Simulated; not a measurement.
**Zr: optical spectrum from first principles**

Aim: the dielectric function of Zr, and the optical constants that follow from it.

Calculated with an electronic-structure code; DFT, PBE, plane-wave PAW, default files, scalar-relativistic, independent-particle optical response without local fields.

### 1. The starting structure

Symmetry: P6_3/mmc, No. 194, hexagonal system. Conventional cell: a = 3.232 Å, b = 3.232 Å, c = 5.147 Å, α = 90.00°, β = 90.00°, γ = 120.00°. Nearest to Zr lie 12 Zr at 3.18 to 3.23 Å.

### 2. Ground state and bands

First the ground state: is it a metal or has it a gap?

This step: DFT, PBE, plane-wave PAW, default files, scalar-relativistic, ground state.

input.yaml

```yaml
crystal:
  lattice:
    - [3.232, 0.0, 0.0]
    - [-1.616, 2.798994105, 0.0]
    - [0.0, 0.0, 5.147]
  atoms:
    - { symbol: Zr, position: [0.6666666667, 0.3333333333, 0.75] }
    - { symbol: Zr, position: [0.3333333333, 0.6666666667, 0.25] }
kpoints:
  mp_grid: { grid: [8, 8, 5] }
  band_path:
    path:
      - [[0.0, 0.0, 0.0], [0.5, 0.0, 0.0], [0.33333333, 0.33333333, 0.0], [0.0, 0.0, 0.0], [0.0, 0.0, 0.5], [0.5, 0.0, 0.5], [0.33333333, 0.33333333, 0.5], [0.0, 0.0, 0.5]]
      - [[0.5, 0.0, 0.5], [0.5, 0.0, 0.0]]
      - [[0.33333333, 0.33333333, 0.0], [0.33333333, 0.33333333, 0.5]]
    npoints: 6
scf:
  occupations: { method: fermi_dirac, width: 0.05 }
  n_extra_bands: 6
hamiltonian:
  xc: pbe
  pseudopotentials: { kind: paw }
output:
  forces: true
  stress: true
  populations: true
  write_bands: true
  write_density: true
  write_potential: true
  elf: true
  volumetric_format: npy
```

Command:

```console
> dft run input.yaml --threads 4 --pin off --max-ram 8192MiB --backend cpu --events-out ev --progress --plain --runs-dir out
```

Numbers of over 12 decimals in the logs are rounded to 6 here.

What it wrote:

```text
scf.n_extra_bands = 6 over 12 filled bands (N_el = 24.0): the run solves 18 bands
Engine: dft, aarch64-unknown-linux-gnu
Pseudopotentials: kind: paw
Pseudopotential: Zr, paw, valence charge 12, recommended cutoff 420 eV (normal), Zr.paw
Functional definition: PBE
  parameter kappa = 0.804
  parameter beta = 0.066725
  exchange = pbe_x(kappa = kappa, mu = beta*pi^2/3)
  correlation = pbe_c(beta = beta)
Crystal: 2 atoms, lattice volume = 46.562 Å³
Basis set: ecut = 420 eV, 929 PW (Γ), exchange–correlation on 48×48×72 points (8 copies of the dense FFT grid, shifted against one another)
Bands: 18, of which v1, the nominal top of the filled ones, is band 12 counted from 1 (11 counted from 0)
Symmetry: 24 space group operations
Space group: P63/mmc (ITA 194), of the structure as read, at distance tolerance 3.6e-5 Å
k-points: 30 of 320
Non-local potential: Zr, projectors of the file, l = 0: 3, l = 1: 2, l = 2: 2, l = 3: 2
PAW form: soft (Blöchl's): semilocal exchange-correlation on the pseudo side does not see the compensation charge
PAW one-centre angular grid: Zr, 590 points (default); XC on 64 Gauss nodes
Initial density: superposition of atomic densities (neutral atoms: chi_scale 0, normalization atom), corrected by the library's trained network
Initial wavefunctions: pseudopotential atomic-orbital guess
Functional: x = pbe(κ = 0.804, μ = 0.219515), c = pbe(β = 0.066725)
SCF iter   1: F=—  HF=-8367.677935 eV  |F-HF|=—  |Δ(HF+E_count)|=         —  Δρ=3.05e-3  dr2=1.88e-3  ethr=1.77e-3  ⟨swp⟩=5.0  Hψ=2276  notcnv=0
preconditioner: auto → Kerker (q_TF=auto, 2.443 Å⁻¹)  [metal: Δε(μ)=0.040 eV  Ē_g=4.025 eV  σ=0.050 eV  W_gap=0.19  n_scr=10 (ndim 8)  ℏωp=15.4 eV  f_vac=0.000  D(μ)=1.97/eV (n_scr^D=22)]
SCF iter   2: F=—  HF=-8367.677106 eV  |F-HF|=—  |Δ(HF+E_count)|=   8.30e-4  Δρ=1.88e-3  dr2=7.84e-4  ethr=7.81e-6  ⟨swp⟩=2.9  Hψ=1103  notcnv=0
SCF iter   3: F=—  HF=-8367.677440 eV  |F-HF|=—  |Δ(HF+E_count)|=   3.34e-4  Δρ=3.10e-4  dr2=2.78e-5  ethr=3.27e-6  ⟨swp⟩=2.4  Hψ=776  notcnv=0
SCF iter   4: F=—  HF=-8367.677428 eV  |F-HF|=—  |Δ(HF+E_count)|=   1.18e-5  Δρ=1.08e-4  dr2=4.04e-6  ethr=1.16e-7  ⟨swp⟩=2.6  Hψ=860  notcnv=0
iter 5 did not close the SCF: its close was put off for the readings that it lacked (scf_convergence_deferred on its scf_iter line)
SCF iter   5: F=-8367.677428 eV  HF=-8367.677428 eV  |F-HF|=1.20e-8  |Δ(HF+E_count)|=   4.07e-7  Δρ=1.29e-5  dr2=4.83e-8  ethr=1.68e-8  ⟨swp⟩=3.0  Hψ=922  notcnv=0
SCF iter   6: F=-8367.677428 eV  HF=-8367.677428 eV  |F-HF|=9.71e-10  |Δ(HF+E_count)|=   2.04e-8  Δρ=2.54e-6  dr2=2.55e-9  ethr=2.01e-10  ⟨swp⟩=5.0  Hψ=2766  notcnv=0
SCF 1 converged in 6 iterations: F = -8367.677428 eV  dr2 = 2.55e-9
  greatest PAW one-centre occupation: 0.996 electrons in one spin orbital (limit 2), on the Zr atom at site 1 (counted from 0), in its partial waves of l = 0
NSCF: frozen V_eff on 57 k-points
SCF converged after 6 iterations
Free energy (F): -8367.677428 eV
Harris-Foulkes:  -8367.677428 eV  (|F-HF|=9.71e-10)
Internal energy: -8367.660337 eV  (E = F + TS)
E sigma→0 (E₀):  -8367.668882 eV
Entropy (-TS):   -0.017091 eV (-8.546 meV/atom)
Fermi energy:    14.035013 eV
--- Per-component energies (eV) ---
  E_band       = -193.712651
  E_kinetic    = 665.261740
  E_local      = -1253.707424  (includes V_loc(G=0)·N_el)
  E_nonlocal   = 161.020596
  E_hartree    = 388.086382
  E_xc         = -322.935164
  E_vxc        = -381.339728  (∫ρ·V_xc dr)
  E_paw        = -5908.240616  (= ΣΔE_a)
  E_vpaw       = -161.119308  (= ΣTr[D̂ρ^β])
  E_aug_tail   = 0.000049  (compensation charges beyond the density's cutoff)
  E_ewald      = -2097.145899
  E_smearing   = -0.017091  (= −TS)
  E_closure    = 0.000000  (closes the sum)
  Σ components = -8367.677428   (vs F -8367.677428, Δ=0.00e0)
--- Forces (eV/Å), atoms counted from 1 ---
  atom   1  Zr    -0.00000000    -0.00000000     0.00000000
  atom   2  Zr    -0.00000000     0.00000000     0.00000000
  max |Σ_I F_I| component: 7.40e-17 eV/Å
--- Stress (GPa, compression-positive) ---
        0.226312       0.000000       0.000000
        0.000000       0.226312       0.000000
        0.000000       0.000000       1.309693
  P = ⅓ Tr σ = 0.5874 GPa (5.874 kbar)
--- Band table (eV; the first three rows and the last of 30) ---
  k-point 0: bands = [... 8 lower, 8.3579, 10.9772, 14.8654, 14.8654, 15.0190, 15.1803, 15.5585, 15.5585, ... 2 higher]
  k-point 1: bands = [... 8 lower, 8.6873, 10.9368, 14.6361, 14.7289, 14.7289, 14.7692, 15.3270, 15.3270, ... 2 higher]
  k-point 2: bands = [... 8 lower, 9.5527, 10.5128, 14.0307, 14.2433, 14.6855, 14.6855, 14.9215, 14.9215, ... 2 higher]
  k-point 29: bands = [... 8 lower, 11.9739, 12.3262, 12.9877, 13.1400, 13.8844, 14.1249, 15.8599, 16.5035, ... 2 higher]
--- Löwdin populations: 2 sites ---
  site symbol       q [e]
     0     Zr     11.9295
     1     Zr     11.9295
  spilling = 0.005879 (of n_electrons = 24.000000)
```

Run time: 0.99 s. Hardware: 4 threads of Arm Neoverse V1, shared host; peak memory 0.32 GiB; 3.1 s of CPU time.

The column dr2 measures how far the density is from self-consistency, as an energy; F and HF (Harris–Foulkes) agree once it is small.

This step gave:

- free energy: -8367.6774 eV
- Fermi energy: 14.04 eV
- electrons: 24
- symmetry operations: 24
- pressure: 0.5874 GPa
- volume: 46.56 Å³
- gap on the path: 0 eV

There are states at the Fermi level within the smearing, so the occupations stay smeared and the carriers get a Drude term. The cell is left with a pressure of 0.6 GPa, as it stands unrelaxed at this level.

Electronic bands along the path, in eV, zero at the Fermi level; # counts the bands kept:

| point | #1 | #2 | #3 | #4 | #5 | #6 | #7 | #8 |
| --- | --- | --- | --- | --- | --- | --- | --- | --- |
| Γ | -5.68 | -3.06 | 0.83 | 0.83 | 0.98 | 1.15 | 1.52 | 1.52 |
| halfway | -4.15 | -2.05 | -0.92 | -0.56 | 0.67 | 1.15 | 1.26 | 2.37 |
| M | -2.60 | -2.53 | -2.17 | -0.24 | 0.51 | 0.76 | 1.43 | 4.86 |
| halfway | -2.13 | -2.05 | -2.04 | -0.63 | 0.26 | 0.60 | 1.54 | 4.32 |
| K | -2.13 | -1.39 | -1.39 | -1.17 | 0.24 | 0.24 | 1.77 | 4.28 |
| halfway | -3.69 | -1.63 | -1.18 | -1.04 | 0.53 | 0.65 | 1.48 | 2.37 |
| Γ | -5.68 | -3.06 | 0.83 | 0.83 | 0.98 | 1.15 | 1.52 | 1.52 |
| halfway | -5.17 | -3.15 | 0.39 | 0.61 | 0.66 | 0.66 | 1.19 | 1.19 |
| A | -3.97 | -3.97 | 0.02 | 0.02 | 0.73 | 0.73 | 0.73 | 0.73 |
| halfway | -2.93 | -2.93 | -0.77 | -0.77 | 0.41 | 0.41 | 1.74 | 1.74 |
| L | -2.89 | -2.89 | -1.08 | -1.08 | 1.60 | 1.60 | 2.18 | 2.18 |
| halfway | -2.40 | -2.40 | -0.81 | -0.81 | 0.29 | 0.29 | 2.29 | 2.29 |
| H | -1.47 | -1.47 | -1.30 | -1.30 | -0.06 | -0.06 | 2.01 | 2.01 |
| halfway | -2.65 | -2.65 | -0.75 | -0.75 | 0.09 | 0.09 | 1.81 | 1.81 |
| A | -3.97 | -3.97 | 0.02 | 0.02 | 0.73 | 0.73 | 0.73 | 0.73 |
| jump to L | -2.89 | -2.89 | -1.08 | -1.08 | 1.60 | 1.60 | 2.18 | 2.18 |
| halfway | -3.04 | -2.50 | -1.18 | -1.16 | 0.94 | 1.11 | 1.71 | 3.96 |
| M | -2.60 | -2.53 | -2.17 | -0.24 | 0.51 | 0.76 | 1.43 | 4.86 |
| jump to K | -2.13 | -1.39 | -1.39 | -1.17 | 0.24 | 0.24 | 1.77 | 4.28 |
| halfway | -1.83 | -1.42 | -1.42 | -1.14 | 0.06 | 0.06 | 1.71 | 3.35 |
| H | -1.47 | -1.47 | -1.30 | -1.30 | -0.06 | -0.06 | 2.01 | 2.01 |

The electronic bands as a text plot (rows in eV, shown from -5.7 to 1.9 only):

```
    1.8 | **        **     ***        *         *****    **  ****
    1.5 |***    ****  ** ** ****         **          *     **
    1.1 |** ****        *  *******   *     *             ***
    0.8 |**********     *  *  **  ***  **   *         *** ***
    0.5 | *    ****** ** ** **  **   **              *      *
    0.2 |          ******   **   *                 **        **
   -0.1 |  *    *                 ***        ******   ***   *  **
   -0.4 |   **** **        *         *
   -0.8 |          *                  ***    *  ******     *
   -1.1 |   **      **   **              **** *          **  ****
   -1.4 |           *****                      *         * * ****
   -1.7 |     *       *****                   *               **
   -2.0 |   ************                     *  **          **
   -2.3 |  *   * **        *                      *       *
   -2.7 |      ***      *              **   *      **    * **
   -3.0 |**                 ****      *  ***             ***
   -3.3 |     *                 **   *               *
   -3.6 |                **                           **
   -3.9 |                         ***                   *
   -4.2 |   **
   -4.6 |                  *
   -4.9 |  *                     *
   -5.2 |                       *
   -5.5 |**                 ****
         Γ      M    K        Γ   A       L    H       A|L M|K  H
```

Valence density in the ac plane at fractional y = 0.333, with atoms of Zr within 0.2 Å of it. It is the smooth field of the valence electrons, not physical close to the nuclei.

Values in e/Å³, 22 rows by 14 columns, each cell a mean:
```
0.2 0.2 0.2 0.2 0.2 0.2 0.2 0.3 0.4 0.5 0.5 0.4 0.3 0.2
0.2 0.2 0.2 0.2 0.2 0.2 0.4 0.7 1.1 1.4 1.3 0.9 0.5 0.3
0.2 0.2 0.2 0.2 0.2 0.3 0.7 1.5 2.4 2.9 2.7 2.0 1.1 0.5
0.3 0.2 0.2 0.2 0.2 0.5 1.3 2.6 3.7 3.9 3.8 3.2 2.0 0.8
0.4 0.2 0.2 0.2 0.3 0.7 1.8 3.3 3.9 3.4 3.7 3.8 2.6 1.1
0.4 0.2 0.2 0.2 0.3 0.7 1.9 3.4 3.9 3.3 3.6 3.8 2.7 1.2
0.3 0.2 0.2 0.2 0.2 0.5 1.4 2.8 3.8 4.0 3.9 3.4 2.1 0.9
0.2 0.2 0.2 0.2 0.2 0.4 0.8 1.7 2.6 3.2 3.0 2.2 1.2 0.5
0.2 0.2 0.2 0.2 0.2 0.2 0.4 0.8 1.2 1.6 1.4 1.0 0.6 0.3
0.2 0.2 0.2 0.2 0.2 0.2 0.2 0.3 0.5 0.6 0.5 0.4 0.3 0.2
0.2 0.2 0.2 0.2 0.2 0.2 0.2 0.2 0.2 0.3 0.3 0.2 0.2 0.2
0.2 0.2 0.2 0.2 0.2 0.2 0.2 0.2 0.2 0.2 0.2 0.2 0.2 0.2
0.2 0.2 0.2 0.2 0.2 0.2 0.2 0.2 0.2 0.2 0.2 0.2 0.2 0.2
0.3 0.3 0.4 0.3 0.3 0.2 0.2 0.2 0.2 0.2 0.2 0.2 0.2 0.2
0.3 0.5 0.6 0.5 0.4 0.3 0.2 0.2 0.2 0.2 0.2 0.2 0.2 0.2
0.4 0.6 0.8 0.7 0.5 0.3 0.3 0.2 0.2 0.2 0.2 0.2 0.2 0.3
0.4 0.6 0.8 0.8 0.6 0.4 0.3 0.2 0.2 0.2 0.2 0.2 0.2 0.3
0.4 0.5 0.6 0.6 0.4 0.3 0.2 0.2 0.2 0.2 0.2 0.2 0.2 0.2
0.3 0.3 0.4 0.4 0.3 0.2 0.2 0.2 0.2 0.2 0.2 0.2 0.2 0.2
0.2 0.2 0.2 0.2 0.2 0.2 0.2 0.2 0.2 0.2 0.2 0.2 0.2 0.2
0.2 0.2 0.2 0.2 0.2 0.2 0.2 0.2 0.2 0.2 0.2 0.2 0.2 0.2
0.2 0.2 0.2 0.2 0.2 0.2 0.2 0.2 0.2 0.2 0.2 0.2 0.2 0.2
```
Atoms in or near the plane, at fractional coordinates: Zr at (0.67, 0.75).

Electrostatic potential energy in the ac plane at fractional y = 0.333, with atoms of Zr within 0.2 Å of it. With pseudopotentials it is smooth inside the atoms' cores, unlike the true potential.

Ten even steps from '_' (-59 eV) to '@' (16 eV):
```
@@@@@@@@@@@@@@@@@@%%%%%%%%%%%%@@@@
@@@@@@@@@@@@@@%%%%####****##%%%%@@
@@@@@@@@@@@@@@%%##++======++**##%%
%%@@@@@@@@@@%%##++--......::==**##
%%@@@@@@@@@@%%**==..________::==##
%%@@@@@@@@%%%%**--__________..==**
%%@@@@@@@@%%%%**--__________..==**
%%@@@@@@@@@@%%**==..________::==##
%%@@@@@@@@@@%%##++--......::==**##
@@@@@@@@@@@@@@%%##++======++**##%%
@@@@@@@@@@@@@@%%%%####****##%%%%@@
@@@@@@@@@@@@@@@@@@%%%%%%%%%%%%@@@@
@@@@@@@@@@@@@@@@@@@@@@@@@@@@@@@@@@
@@@@@@@@@@@@@@@@@@@@@@@@@@@@@@@@@@
@@@@@@@@@@@@@@@@@@@@@@@@@@@@@@@@@@
@@@@%%%%%%@@@@@@@@@@@@@@@@@@@@@@@@
%%%%%%%%%%%%%%@@@@@@@@@@@@@@@@@@@@
%%%%######%%%%@@@@@@@@@@@@@@@@@@@@
%%##########%%@@@@@@@@@@@@@@@@@@%%
%%##########%%@@@@@@@@@@@@@@@@@@%%
%%%%######%%%%@@@@@@@@@@@@@@@@@@@@
%%%%%%%%%%%%%%@@@@@@@@@@@@@@@@@@@@
@@@@%%%%%%@@@@@@@@@@@@@@@@@@@@@@@@
@@@@@@@@@@@@@@@@@@@@@@@@@@@@@@@@@@
@@@@@@@@@@@@@@@@@@@@@@@@@@@@@@@@@@
@@@@@@@@@@@@@@@@@@@@@@@@@@@@@@@@@@
```
Atoms in or near the plane, at fractional coordinates: Zr at (0.67, 0.75).

### 3. Spectrum

With the density converged, the vertical transitions are summed over the zone.

This step: DFT, PBE, plane-wave PAW, default files, scalar-relativistic, independent-particle optical response without local fields.

input.yaml, the sections that differ from step 2:

```yaml
kpoints:
  mp_grid: { grid: [10, 10, 6] }
scf:
  occupations: { method: fermi_dirac, width: 0.05 }
output:
  optics:
    e_range: [0, 20]
    de: 0.05
    sigma: 0.1
    drude_damping: 0.1
    nscf_kmesh: { grid: [12, 12, 7] }
    bands: { spectra_wanted_up_to: 20 }
# crystal, hamiltonian: as in step 2
```

What it wrote:

```text
[...]
Crystal: 2 atoms, lattice volume = 46.562 Å³
Basis set: ecut = 420 eV, 929 PW (Γ)
Bands: 16, of which v1, the nominal top of the filled ones, is band 12 counted from 1 (11 counted from 0)
Symmetry: 24 space group operations
[...]
k-points: 56 of 600
[...]
SCF iter   1: F=—  HF=-8367.680800 eV  |F-HF|=—  |Δ(HF+E_count)|=         —  Δρ=3.06e-3  dr2=1.79e-3  ethr=1.77e-3  ⟨swp⟩=4.8  Hψ=3825  notcnv=0
[...]
SCF iter   8: F=-8367.680376 eV  HF=-8367.680376 eV  |F-HF|=3.64e-12  |Δ(HF+E_count)|=  3.64e-12  Δρ=4.75e-8  dr2=7.76e-13  ethr=1.00e-12  ⟨swp⟩=2.0  Hψ=1788  notcnv=0
SCF 1 converged in 8 iterations: F = -8367.680376 eV  dr2 = 7.76e-13
[...]
NSCF: frozen V_eff on 76 k-points
output.optics: what the bands over the 38 summed would add to eps1, eps2 and the energy-loss function is held between a lower and an upper bound (8 Lanczos steps). eps1, eps2 and their loss function (loss_summed_bands) are given on every row as the summed bands alone make them. Along an axis, on a row where the two bounds hold the loss function to about 1 % of the greater of itself and 0.5 % of |1/eps|, its cell (loss_completed) is given, with the completed eps1 and eps2 that it is formed of (a cell that is left empty reads nan in the table and null in the record). The two bounds hold it so along every axis on all 400 rows up to 20.000 eV. [rest of the remark cut]
SCF converged after 8 iterations
Free energy (F): -8367.680376 eV
[...]
Internal energy: -8367.664947 eV  (E = F + TS)
E sigma→0 (E₀):  -8367.672661 eV
Entropy (-TS):   -0.015429 eV (-7.714 meV/atom)
Fermi energy:    14.003321 eV
[...]
--- Band table (eV; the first three rows and the last of 56) ---
  k-point 0: bands = [... 8 lower, 8.3581, 10.9776, 14.8702, 14.8702, 15.0194, 15.1795, 15.5636, 15.5636]
  k-point 1: bands = [... 8 lower, 8.5890, 10.9561, 14.7616, 14.7616, 14.7749, 14.8415, 15.3949, 15.3949]
  k-point 2: bands = [... 8 lower, 9.2241, 10.7292, 14.1463, 14.4183, 14.6736, 14.6736, 15.0539, 15.0539]
  k-point 55: bands = [... 8 lower, 12.2693, 12.2693, 13.0364, 13.0364, 13.9507, 13.9507, 16.0072, 16.0072]
```

The job ended after 27 s (4 threads; peak memory 1 GiB).

Numbers from this step:

```
main peak of the optical conductivity above 1 eV, first axis : 1.971 eV
centre of weight of the strongest loss peak in the window    : 16.41 eV
Drude plasma energy, first axis                              : 3.939 eV
bands summed                                                 : 38
spectra valid up to                                          : 25.56 eV
program's estimate of the k-sum error in Im epsilon          : 0.28 %
electrons in the f-sum                                       : 20.45
```

The Im ε has structure finer than the step of the table below, so its rows give means over 1 eV, whole bins alone (the curve runs from 0.3 to 20 eV). Peaks (eV: height): E ∥ x or y 0.7: 65.4; E ∥ z 0.6: 122, 1.1: 69.5.

The Im ε by photon energy; means over each step:

```csv
photon energy (eV),E ∥ x or y,E ∥ z
1,50.4,75.9
2,31.3,30.4
3,16.3,14.1
4,10.2,10.2
5,7.61,6.85
6,3.09,4.01
7,1.94,2.70
8,3.60,1.75
9,1.81,1.04
10,2.90,2.94
11,1.75,2.26
12,1.37,1.13
13,0.984,0.770
14,0.854,0.978
15,0.636,0.541
16,0.426,0.376
17,0.310,0.233
18,0.186,0.217
19,0.179,0.239
```

(Part 1 of 2 ends here.)

[Logs are printed without paths, hosts, clocks, repeated set-up lines and the standing remarks that a program may print on its own settings, such as how far it seeks lower states.]

[Hosts, paths, dates, database ids (printed as entryN), source tags and the programs' standing remarks are cut or masked in the printed files.]
